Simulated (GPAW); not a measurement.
Computed results, one entry a study.

```
A B chain with a Cl atom on top of one atom: converging a transmission
1.0
     9.00000    0.00000    0.00000
     0.00000    9.00000    0.00000
     0.00000    0.00000   20.15000
B Cl
13 1
Direct
  0.50000 0.50000 0.03846
  0.50000 0.50000 0.11538
  0.50000 0.50000 0.19231
  0.50000 0.50000 0.26923
  0.50000 0.50000 0.34615
  0.50000 0.50000 0.42308
  0.50000 0.50000 0.50000
  0.50000 0.50000 0.57692
  0.50000 0.50000 0.65385
  0.50000 0.50000 0.73077
  0.50000 0.50000 0.80769
  0.50000 0.50000 0.88462
  0.50000 0.50000 0.96154
  0.67158 0.50000 0.50000
# method: GPAW LCAO, PAW setups; Landauer transmission from Green's functions with principal layers (ASE), zero bias (and 1 further level or step)
# program: GPAW 26.7.0
# settings of one run: DZP basis, LDA, grid spacing 0.2 Å, smearing width 0.1 eV, energies (-3, 3, 0.075) eV, broadening 0.0001 eV, 1×1×4 SCF mesh, 18 k-points along the leads, period 6.2 Å, temperature 200 K, bias (0.1, 0.2, 0.5, 1, 1.5, 2) V
# cost: 19 runs, 9.3 min in all on 1 thread of Arm Neoverse V2, shared host (the runs of this entry)
# notes: The geometry was built from estimated bond lengths and not relaxed, so the numbers describe this model structure. The currents use the zero-bias T(E) throughout, which holds only while the bias is small against the distance to the nearest feature.
# conductance at the base settings: 0.707 G₀
# range over the grid spacing (0.14 to 0.3 Å): 0.702 to 0.707 G₀
# range over the energy step (0.0125 to 0.2 eV): 0.706 to 0.708 G₀
# range over the width of the vacuum box (5 to 13 Å): 0.536 to 0.712 G₀
# range over the k-points along the lead (2 to 30): 0.707 to 0.707 G₀
```

[Logs are printed without paths, hosts, clocks, repeated set-up lines and the standing remarks that a program may print on its own settings, such as how far it seeks lower states.]

[Hosts, paths, dates, database ids (printed as entryN), source tags and the programs' standing remarks are cut or masked in the printed files.]
